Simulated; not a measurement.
# TlBi (model cell, started as wurtzite): phonon inputs changed

Aim: a phonon run on TlBi (model cell, started as wurtzite) at the usual settings, then tests of other inputs against it.

Calculated with an electronic-structure code; DFT PBEsol, scalar-relativistic, plane waves, PAW.

The structure was built from a prototype and need not be the compound's stable phase.

## 1. Set-up

Symmetry: P6_3mc, No. 186, hexagonal system. Conventional cell: a = 4.844 Å, b = 4.844 Å, c = 7.922 Å, α = 90.00°, β = 90.00°, γ = 120.00°. Nearest to Tl lie 4 Bi at 2.96 to 2.98 Å. Nearest to Bi lie 4 Tl at 2.96 to 2.98 Å. Farther neighbours are not listed.

## 2. Linear response at the zone centre

The cell comes from relaxations at this level that are not shown. The zone centre comes first: it holds the modes that light can see, as far as symmetry allows. No field response is asked, since the mesh shows no gap.

The input, input.yaml:

```yaml
crystal:
  lattice:
    - [4.8438373941, 0.0, 0.0]
    - [-2.4219186971, 4.1948862351, 0.0]
    - [0.0, 0.0, 7.9220757122]
  atoms:
    - { symbol: Tl, position: [0.3333333333, 0.6666666667, -0.0007403796] }
    - { symbol: Tl, position: [0.6666666667, 0.3333333333, 0.4992596204] }
    - { symbol: Bi, position: [0.3333333333, 0.6666666667, 0.3757403796] }
    - { symbol: Bi, position: [0.6666666667, 0.3333333333, 0.8757403796] }
kpoints:
  mp_grid: { grid: [12, 12, 6] }
hamiltonian:
  xc: pbesol
scf:
  occupations: { method: methfessel_paxton, width: 0.2 }
output:
  eigenvalues: true
phonons:
  method: dfpt
```

The run is started by

```bash
$ dft run input.yaml --threads 4 --pin off --max-ram 7168MiB --backend cpu --events-out ev --progress --plain --runs-dir out
```

Numbers of over 12 decimals in the logs are rounded to 6 here.

What it wrote:

```text
Engine: dft, aarch64-unknown-linux-gnu
Pseudopotentials: kind: paw
Pseudopotential: Tl, paw, valence charge 13, recommended cutoff 420 eV (normal), Tl.paw
Pseudopotential: Bi, paw, valence charge 15, recommended cutoff 420 eV (normal), Bi.paw
Functional definition: PBEsol
  exchange = pbesol_x
  correlation = pbesol_c
Crystal: 4 atoms, lattice volume = 160.971 Å³
Basis set: ecut = 420 eV, 3141 PW (Γ), exchange–correlation on 72×72×108 points (8 copies of the dense FFT grid, shifted against one another)
Bands: 34, of which v1, the nominal top of the filled ones, is band 28 counted from 1 (27 counted from 0)
Symmetry: 12 space group operations
k-points: 242 of 864 (irreducible under 2 space group operations, time reversal used)
Non-local potential: Tl, projectors of the file, l = 0: 2, l = 1: 2, l = 2: 2, l = 3: 1
Non-local potential: Bi, projectors of the file, l = 0: 2, l = 1: 2, l = 2: 2, l = 3: 2
PAW form: soft (Blöchl's): semilocal exchange-correlation on the pseudo side does not see the compensation charge
PAW frozen core: Tl, regenerated for the run's functional, and the local potential with it (the file was generated under x = pbe(κ = 0.804, μ = 0.219515), c = pbe(β = 0.066725))
PAW frozen core: Bi, regenerated for the run's functional, and the local potential with it (the file was generated under x = pbe(κ = 0.804, μ = 0.219515), c = pbe(β = 0.066725))
PAW one-centre angular grid: Tl, 590 points (default); XC on 64 Gauss nodes
PAW one-centre angular grid: Bi, 590 points (default); XC on 64 Gauss nodes
Initial density: superposition of atomic densities (neutral atoms: chi_scale 0, normalization atom), corrected by the library's trained network
Initial wavefunctions: pseudopotential atomic-orbital guess
Functional: x = pbesol(κ = 0.804, μ = 0.123457), c = pbesol(β = 0.046)
SCF iter   1: F=—  HF=-47074.325091 eV  |F-HF|=—  |Δ(HF+E_count)|=         —  Δρ=2.19e-3  dr2=1.34e-2  ethr=1.77e-3  ⟨swp⟩=6.0  Hψ=36605  notcnv=0
preconditioner: auto → LDOS  [metal: Δε(μ)=0.013 eV  Ē_g=16.329 eV  σ=0.200 eV  W_gap=0.05  n_scr=34 (ndim 8)  ℏωp=21.9 eV  f_vac=0.128  D(μ)=0.71/eV (n_scr^D=2)  β→1.0]
SCF iter   2: F=—  HF=-47074.323219 eV  |F-HF|=—  |Δ(HF+E_count)|=   1.87e-3  S|Δr|=    0.00e0  Δρ=2.08e-3  dr2=8.28e-3  ethr=2.39e-5  ⟨swp⟩=2.0  Hψ=16954  notcnv=0
SCF iter   3: F=—  HF=-47074.319556 eV  |F-HF|=—  |Δ(HF+E_count)|=   3.66e-3  S|Δr|=    0.00e0  Δρ=1.97e-4  dr2=1.00e-4  ethr=1.48e-5  ⟨swp⟩=2.0  Hψ=14350  notcnv=0
SCF iter   4: F=—  HF=-47074.319549 eV  |F-HF|=—  |Δ(HF+E_count)|=   6.58e-6  S|Δr|=    0.00e0  Δρ=5.20e-5  dr2=6.19e-6  ethr=1.79e-7  ⟨swp⟩=2.0  Hψ=12580  notcnv=0
SCF iter   5: F=—  HF=-47074.319549 eV  |F-HF|=—  |Δ(HF+E_count)|=   6.65e-9  S|Δr|=    0.00e0  Δρ=1.19e-5  dr2=2.67e-7  ethr=1.11e-8  ⟨swp⟩=2.0  Hψ=14895  notcnv=0
SCF iter   6: F=—  HF=-47074.319550 eV  |F-HF|=—  |Δ(HF+E_count)|=   1.08e-6  S|Δr|=    0.00e0  Δρ=2.75e-6  dr2=1.39e-8  ethr=4.77e-10  ⟨swp⟩=2.0  Hψ=12514  notcnv=0
SCF iter   7: F=—  HF=-47074.319550 eV  |F-HF|=—  |Δ(HF+E_count)|=   1.91e-9  S|Δr|=    0.00e0  Δρ=6.28e-7  dr2=5.15e-10  ethr=2.48e-11  ⟨swp⟩=2.0  Hψ=14918  notcnv=0
SCF iter   8: F=—  HF=-47074.319550 eV  |F-HF|=—  |Δ(HF+E_count)|=  1.75e-10  S|Δr|=    0.00e0  Δρ=1.08e-7  dr2=1.44e-11  ethr=1.00e-12  ⟨swp⟩=2.0  Hψ=14959  notcnv=0
SCF iter   9: F=-47074.319550 eV  HF=-47074.319550 eV  |F-HF|=1.46e-11  |Δ(HF+E_count)|=  2.91e-11  S|Δr|=    0.00e0  Δρ=3.84e-8  dr2=2.63e-12  ethr=1.00e-12  ⟨swp⟩=8.5  Hψ=40658  notcnv=0
SCF 1 converged in 9 iterations: F = -47074.319550 eV  dr2 = 2.63e-12
  greatest PAW one-centre occupation: 0.987 electrons in one spin orbital (limit 2), on the Bi atom at site 3 (counted from 0), in its partial waves of l = 2
DFPT response loops at Γ: preconditioner auto → Kerker (q_TF=auto, 2.288 Å⁻¹) (partly filled bands, converged f_vac=0.118); β = 1.00, the filter's whole step (`scf.mixing.beta` (0.50) is not read by the response loops under this deck's `scf.mixing.preconditioner`; to damp them name `kerker` or `kerker_dos`, under which they read `scf.mixing.beta`, and type it under 1.00, their step now; both keys bind the ground state too); Broyden in place of MSR1
SCF converged after 9 iterations
Stability not checked: this state was not tested for a lower state beside it, because cold or Methfessel-Paxton smearing, or corrected tetrahedra, fill the levels in a way that the test cannot read (fill_not_monotonic; see scf.lower_state_search)
Free energy (F): -47074.319550 eV
Harris-Foulkes:  -47074.319550 eV  (|F-HF|=1.46e-11)
Internal energy: -47074.321264 eV  (E = F + TS)
E sigma→0 (E₀):  -47074.319979 eV
Entropy (-TS):   0.001713 eV (0.428 meV/atom)
Fermi energy:    6.919309 eV
--- Per-component energies (eV) ---
  E_band       = -374.727761
  E_kinetic    = 1276.326815
  E_local      = -5989.806301  (includes V_loc(G=0)·N_el)
  E_nonlocal   = 1760.165410
  E_hartree    = 2138.680027
  E_xc         = -753.965727
  E_vxc        = -568.027570  (∫ρ·V_xc dr)
  E_paw        = -41060.130208  (= ΣΔE_a)
  E_vpaw       = -1130.745301  (= ΣTr[D̂ρ^β])
  E_aug_tail   = -0.000875  (compensation charges beyond the density's cutoff)
  E_ewald      = -4445.846439
  E_core_change = 0.256035  (= ΣΔE_core)
  E_smearing   = 0.001713  (= −TS)
  E_closure    = 0.000000  (closes the sum)
  Σ components = -47074.319550   (vs F -47074.319550, Δ=0.00e0)
--- Band table (eV; the first three rows and the last of 242) ---
  k-point 0: bands = [... 24 lower, 6.0327, 6.0607, 6.0607, 7.0455, 7.1024, 7.1024, 9.7705, 9.7705, ... 2 higher]
  k-point 1: bands = [... 24 lower, 6.1108, 6.1151, 6.1151, 7.0075, 7.0075, 7.1035, 9.8621, 9.8701, ... 2 higher]
  k-point 2: bands = [... 24 lower, 6.2711, 6.2711, 6.3383, 6.7763, 6.7763, 7.0120, 10.0576, 10.1264, ... 2 higher]
  k-point 241: bands = [... 24 lower, 4.5968, 4.5968, 5.5218, 5.5218, 7.8956, 7.8956, 10.4059, 10.4059, ... 2 higher]
--- Phonons (Γ-DFPT): 4 representative perturbations + reference, on 242 of 864 k-points (Σ response iterations 12) ---
  k mesh reduced under 2 symmetry operations, with k and −k counted as one. Each operation leaves every solved perturbation unchanged. A smaller set is not used because it would not reduce the number of displacements times k-points to solve
  ASR residual: 3.943e-5 → 0.000e0 eV/Å²; symmetrization residual: 7.390e-5 eV/Å²
  ASR residual per site (eV/Å²): 3.94e-5 3.94e-5 2.07e-5 2.07e-5
  Γ frequencies (cm⁻¹): 0.00 0.00 0.00 4.65 4.65 76.59 101.13 106.36 108.78 108.78 111.00 111.00
  non-analytic LO–TO correction: not included (Born effective charges unavailable; polar crystals: no LO–TO splitting at Γ)
```

Wall time 2.4 min (4 threads of Arm Neoverse V2, shared host); peak memory 4.1 GiB.

In the SCF lines HF is the Harris–Foulkes energy and dr2 the Hartree energy of the density residual, in eV; the loop may stop once dr2 is under the threshold and the program's other checks hold. Hψ counts applications of the Hamiltonian.

Numbers from this step:

- volume per atom: 40.24 Å³
- gap on the k-mesh: 0 eV
- sum-rule residual before enforcement: 3.94e-5 eV/Å²
- point group: 6mm
- highest optical mode at the zone centre (no LO-TO term): 111 cm⁻¹
- lowest optical zone-centre mode: 4.65 cm⁻¹

Patterns of degenerate modes are one choice out of their space. Modes at Γ, with each element's share of the kinetic energy:

| mode | frequency (cm⁻¹) | symmetry | Tl % | Bi % |
| --- | --- | --- | --- | --- |
| 1 | 0.0 | acoustic | 49 | 51 |
| 2 | 0.0 | acoustic | 49 | 51 |
| 3 | 0.0 | acoustic | 49 | 51 |
| 4 | 4.7 | E2 | 54 | 46 |
| 5 | 4.7 | E2 | 54 | 46 |
| 6 | 76.6 | B1 | 57 | 43 |
| 7 | 101.1 | B1 | 43 | 57 |
| 8 | 106.4 | A1 | 51 | 49 |
| 9 | 108.8 | E2 | 46 | 54 |
| 10 | 108.8 | E2 | 46 | 54 |
| 11 | 111.0 | E1 | 51 | 49 |
| 12 | 111.0 | E1 | 51 | 49 |

Displacements in mode 6 (76.6 cm⁻¹), the largest set to 1:
```
Tl1  0.00  0.00 -1.00
Tl2  0.00  0.00  1.00
Bi3  0.00  0.00 -0.86
Bi4  0.00  0.00  0.86
```

Displacements in mode 12 (111.0 cm⁻¹), the largest set to 1:
```
Tl1  0.00  1.00  0.00
Tl2  0.00  1.00  0.00
Bi3  0.00 -0.98  0.00
Bi4  0.00 -0.98  0.00
```

Before it was imposed, the acoustic sum rule was missed by 3.9e-5 eV/Å². Small misses are needed for a sound result but don't prove that mesh and cutoff are converged. The lowest optical mode is real, 4.7 cm⁻¹.

## 3. Phonons on a q mesh

The mesh has a single point along some directions, so zone-edge points there are not solved. Linear response on a 2×2×1 q mesh gives force constants as far as a supercell of that size would.

input.yaml, as its differences from that of step 2:

```diff
@@ -20 +20,9 @@
   method: dfpt
+  qmesh: [2, 2, 1]
+  temperatures: { t_max: 1000, t_step: 50 }
+  qpath:
+    path:
+      - [[0.0, 0.0, 0.0], [0.5, 0.0, 0.0], [0.33333333, 0.33333333, 0.0], [0.0, 0.0, 0.0], [0.0, 0.0, 0.5], [0.5, 0.0, 0.5], [0.33333333, 0.33333333, 0.5], [0.0, 0.0, 0.5]]
+      - [[0.5, 0.0, 0.5], [0.5, 0.0, 0.0]]
+      - [[0.33333333, 0.33333333, 0.5], [0.33333333, 0.33333333, 0.0]]
+    npoints: 10
```

What it wrote:

```text
[...]
Crystal: 4 atoms, lattice volume = 160.971 Å³
Basis set: ecut = 420 eV, 3141 PW (Γ), exchange–correlation on 72×72×108 points (8 copies of the dense FFT grid, shifted against one another)
Bands: 34, of which v1, the nominal top of the filled ones, is band 28 counted from 1 (27 counted from 0)
Symmetry: 12 space group operations
k-points: 76 of 864 (time reversal used)
[...]
SCF iter   1: F=—  HF=-47074.325054 eV  |F-HF|=—  |Δ(HF+E_count)|=         —  Δρ=2.19e-3  dr2=1.34e-2  ethr=1.77e-3  ⟨swp⟩=6.0  Hψ=11520  notcnv=0
[...]
SCF iter   9: F=-47074.319550 eV  HF=-47074.319550 eV  |F-HF|=2.91e-11  |Δ(HF+E_count)|=  2.91e-11  S|Δr|=    0.00e0  Δρ=3.87e-8  dr2=2.68e-12  ethr=1.00e-12  ⟨swp⟩=8.2  Hψ=12736  notcnv=0
SCF 1 converged in 9 iterations: F = -47074.319550 eV  dr2 = 2.68e-12
[...]
phonons: the bands overlap, so this run is a metal and interpolates without the dipole-dipole term. If the crystal is really an insulator or semiconductor, its LO-TO splitting is missing
NSCF: frozen V_eff on 76 k-points
[...]
DFPT response loops at q = (0, 0, 0) (fractional): preconditioner auto → Kerker (q_TF=auto, 2.288 Å⁻¹) (partly filled bands, converged f_vac=0.118); β = 1.00, the filter's whole step (`scf.mixing.beta` (0.50) is not read by the response loops under this deck's `scf.mixing.preconditioner`; to damp them name `kerker` or `kerker_dos`, under which they read `scf.mixing.beta`, and type it under 1.00, their step now; both keys bind the ground state too); Broyden in place of MSR1
[...]
SCF converged after 9 iterations
[...]
Free energy (F): -47074.319550 eV
[...]
Internal energy: -47074.321264 eV  (E = F + TS)
E sigma→0 (E₀):  -47074.319979 eV
Entropy (-TS):   0.001713 eV (0.428 meV/atom)
Fermi energy:    6.919309 eV
[...]
--- Band table (eV; the first three rows and the last of 76) ---
  k-point 0: bands = [... 24 lower, 6.0327, 6.0607, 6.0607, 7.0455, 7.1024, 7.1024, 9.7705, 9.7705, ... 2 higher]
  k-point 1: bands = [... 24 lower, 6.1108, 6.1151, 6.1151, 7.0075, 7.0075, 7.1035, 9.8621, 9.8701, ... 2 higher]
  k-point 2: bands = [... 24 lower, 6.2711, 6.2711, 6.3383, 6.7763, 6.7763, 7.0120, 10.0576, 10.1264, ... 2 higher]
  k-point 75: bands = [... 24 lower, 4.2612, 4.2612, 5.6893, 5.6893, 7.7408, 7.7408, 11.0306, 11.0306, ... 2 higher]
--- Phonons (Γ-DFPT): 4 representative perturbations + reference (Σ response iterations 12) ---
  ASR residual: 4.845e-5 → 0.000e0 eV/Å²; symmetrization residual: 5.737e-5 eV/Å²
  ASR residual per site (eV/Å²): 4.64e-5 4.64e-5 4.84e-5 4.84e-5
[...]
--- Phonons (arbitrary-q DFPT): 2 irreducible q on the 2×2×1 mesh ---
  q = [0.0000, 0.0000, 0.0000] (star 1, of the zone-centre solve; hermiticity 2.14e-5, symmetrization 1.07e-10): -0.00 -0.00 0.00 4.65 4.65 76.59 101.13 106.36 108.78 108.78 111.00 111.00
  q = [0.0000, -0.5000, 0.0000] (star 3, 6 solved perturbations on 242 of 864 k-point pairs; hermiticity 2.45e-5, symmetrization 1.49e-10): -18.59 -14.03 11.63 23.05 66.16 81.52 90.65 99.46 111.66 112.09 112.54 113.61
  sum rule: each row above includes the acoustic sum rule's correction from the zone centre's row sums; it moved no ω² by more than (0.25 cm⁻¹)²
  mesh force constants: q→R imaginary residual 1.81e-17; ASR residual 4.845e-5 → 0.000e0 eV/Å²; symmetrization residual 7.105e-15 eV/Å²
  interpolated dispersion: 93 rows × 12 modes
  density of states and harmonic sums: on the 16×16×8 q-mesh, interpolated from the force constants of a 2×2×1 supercell (no non-analytic term)
  largest difference from the sums on the solved wave vectors: F 4.03e-1 eV, S 5.14e-4 and C_V 1.12e-4 eV/K
  zero-point energy: 0.050887 eV/cell   skipped modes (ω ≤ 0): 144, of them read as no rigid motion or as one in doubt: 141 (9.551e-1 modes/cell left out, lowest -18.59 cm⁻¹)   left out of the sums: 7.97e-2 of the cell's modes: C_V's classical limit lies that fraction below 3 k_B per atom; for a crystal, a wire or a layer, F and S can be off by more, and a phonons.interpolated_qmesh denser along its periods is the remedy for the sampling
```

Wall time 4.6 min (4 threads); peak memory 3.3 GiB; 18 min of CPU time.

Numbers from this step:

```
sum-rule residual before enforcement                          : 4.84e-5 eV/Å²
lowest mode on the q mesh (acoustic modes at Γ apart)         : -18.59 cm⁻¹
highest frequency at a solved wavevector (no LO-TO term at Γ) : 113.6 cm⁻¹
```

Frequencies (cm⁻¹) solved at each irreducible wavevector; negative means imaginary. Frequencies by wavevector, by row:

| q in reciprocal lattice units | star | mode 1 | mode 2 | mode 3 | mode 4 | mode 10 | mode 11 | mode 12 |
| --- | --- | --- | --- | --- | --- | --- | --- | --- |
| 0 0 0 | 1 | 0 | 0 | 0 | 4.7 | 108.8 | 111 | 111 |
| 0 -0.5 0 | 3 | -18.6 | -14 | 11.6 | 23.1 | 112.1 | 112.5 | 113.6 |

Symmetry leaves 2 wavevectors to solve. The lowest mode among them, the acoustic zeros apart, lies at q = (0, -0.5, 0) and is imaginary, 18.6i cm⁻¹, so the energy falls along it.

## 4. Test: looser force threshold

The change under test: looser force threshold. Small displacements give small forces, which a loose threshold can swamp. Against the base run the input also has finite displacements, to which this key belongs, in place of linear response, in the unit cell and a cap on SCF iterations.

input.yaml, the sections that differ from step 3:

```yaml
scf:
  occupations: { method: methfessel_paxton, width: 0.2 }
  max_iter: 60
phonons:
  method: fd
  supercell: [1, 1, 1]
  dr2_threshold: 0.0001
  amplitude: 0.002
# crystal, kpoints, hamiltonian, output: as in step 3
```

What it wrote:

```text
Warning: phonons.dr2_threshold = 1e-4 eV is looser than this run's default, which is 1e-7 eV or tighter. The error in the forces grows as the threshold's square root, so leave the key out unless less accurate forces are enough
[...]
Crystal: 4 atoms, lattice volume = 160.971 Å³
Basis set: ecut = 420 eV, 3141 PW (Γ), exchange–correlation on 72×72×108 points (8 copies of the dense FFT grid, shifted against one another)
Bands: 34, of which v1, the nominal top of the filled ones, is band 28 counted from 1 (27 counted from 0)
Symmetry: 12 space group operations
k-points: 76 of 864 (time reversal used)
[...]
SCF iter   1: F=—  HF=-47074.325037 eV  |F-HF|=—  |Δ(HF+E_count)|=         —  Δρ=2.19e-3  dr2=1.34e-2  ethr=1.77e-3  ⟨swp⟩=6.0  Hψ=11520  notcnv=0
[...]
SCF iter   4: F=-47074.319548 eV  HF=-47074.319551 eV  |F-HF|=3.15e-6  |Δ(HF+E_count)|=   6.34e-6  S|Δr|=    0.00e0  Δρ=5.31e-5  dr2=6.48e-6  ethr=1.77e-7  ⟨swp⟩=10.9  Hψ=15868  notcnv=0
SCF 1 converged in 4 iterations: F = -47074.319548 eV  dr2 = 6.48e-6
[...]
Symmetry: 2 space group operations
k-points: 242 of 864 (time reversal used)
[...]
iter 1 solved again at ethr=1.97e-8 eV; its pass at ethr=3.10e-3 eV (dr2=1.10e-5 eV) is discarded
[...]
SCF iter   2: F=-47074.319535 eV  HF=-47074.319544 eV  |F-HF|=8.28e-6  |Δ(HF+E_count)|=   1.73e-5  S|Δr|=    0.00e0  Δρ=5.92e-5  dr2=9.27e-6  ethr=1.81e-8  ⟨swp⟩=6.4  Hψ=41049  notcnv=0
SCF 2 converged in 2 iterations: F = -47074.319535 eV  dr2 = 9.27e-6
[...]
SCF iter   3: F=-47074.319540 eV  HF=-47074.319541 eV  |F-HF|=8.56e-7  |Δ(HF+E_count)|=   2.42e-5  S|Δr|=    0.00e0  Δρ=1.65e-5  dr2=1.03e-6  ethr=1.02e-7  ⟨swp⟩=7.0  Hψ=41507  notcnv=0
SCF 3 converged in 3 iterations: F = -47074.319540 eV  dr2 = 1.03e-6
[...]
SCF iter   2: F=-47074.319536 eV  HF=-47074.319545 eV  |F-HF|=9.48e-6  |Δ(HF+E_count)|=   1.75e-5  S|Δr|=    0.00e0  Δρ=6.36e-5  dr2=1.07e-5  ethr=1.78e-8  ⟨swp⟩=6.4  Hψ=41048  notcnv=0
SCF 4 converged in 2 iterations: F = -47074.319536 eV  dr2 = 1.07e-5
[...]
SCF iter   3: F=-47074.319540 eV  HF=-47074.319541 eV  |F-HF|=1.11e-6  |Δ(HF+E_count)|=   2.61e-5  S|Δr|=    0.00e0  Δρ=1.73e-5  dr2=1.30e-6  ethr=1.08e-7  ⟨swp⟩=7.0  Hψ=41575  notcnv=0
SCF 5 converged in 3 iterations: F = -47074.319540 eV  dr2 = 1.30e-6
WARN: the harmonic batch's force constants are those of the typed 0.002 Å and are not confirmed by those of another step (scf.occupations.method, Limitations): at a shorter step the SCFs' stop would leave too much of the work: a tighter phonons.dr2_threshold lets one be taken
SCF converged after 4 iterations
[...]
Free energy (F): -47074.319548 eV
[...]
Internal energy: -47074.321263 eV  (E = F + TS)
E sigma→0 (E₀):  -47074.319976 eV
Entropy (-TS):   0.001715 eV (0.429 meV/atom)
Fermi energy:    6.919940 eV
[...]
--- Forces (eV/Å), atoms counted from 1 ---
  atom   1  Tl    -0.00000000     0.00000000     0.00035339
  atom   2  Tl     0.00000000    -0.00000000     0.00035339
  atom   3  Bi     0.00000000     0.00000000     0.00020257
  atom   4  Bi     0.00000000    -0.00000000     0.00020257
  max |Σ_I F_I| component: 1.11e-3 eV/Å
--- Band table (eV; the first three rows and the last of 76) ---
  k-point 0: bands = [... 24 lower, 6.0336, 6.0613, 6.0613, 7.0459, 7.1031, 7.1031, 9.7706, 9.7706, ... 2 higher]
  k-point 1: bands = [... 24 lower, 6.1117, 6.1157, 6.1157, 7.0082, 7.0082, 7.1040, 9.8625, 9.8703, ... 2 higher]
  k-point 2: bands = [... 24 lower, 6.2717, 6.2717, 6.3391, 6.7769, 6.7769, 7.0127, 10.0581, 10.1266, ... 2 higher]
  k-point 75: bands = [... 24 lower, 4.2618, 4.2618, 5.6897, 5.6897, 7.7412, 7.7412, 11.0308, 11.0308, ... 2 higher]
--- Phonons: 4 displaced members + reference (amplitude 0.002 Å, Σ member SCF iterations 10) ---
  symmetry images taken by strict's conditions (phonons.symmetry_images: auto; settled by no image being taken that strict refuses)
  ASR residual: 6.756e-1 → 0.000e0 eV/Å²; symmetrization residual: 6.646e-2 eV/Å²
  largest component of a force at the reference: 3.5e-4 eV/Å
  ASR residual per site (eV/Å²): 6.76e-1 6.76e-1 5.48e-1 5.48e-1
[...]
zero-point energy: 0.055804 eV/cell   skipped modes (ω ≤ 0): 3   left out of the sums: 1.39e-4 of the cell's modes: C_V's classical limit lies that fraction below 3 k_B per atom; for a crystal, a wire or a layer, F and S can be off by more, and a phonons.interpolated_qmesh denser along its periods is the remedy for the sampling
```

Wall time 62 s (4 threads); peak memory 1.2 GiB; 4.1 min of CPU time.

The run finished. A setting was moved off its sound value on purpose, so it serves as a test and not as the result.

The fault put into the input: a force threshold too loose for the displacement.

(Part 1 of 2 ends here.)

[Logs are printed without paths, hosts, clocks, repeated set-up lines and the standing remarks that a program may print on its own settings, such as how far it seeks lower states.]

[Hosts, paths, dates, database ids (printed as entryN), source tags and the programs' standing remarks are cut or masked in the printed files.]
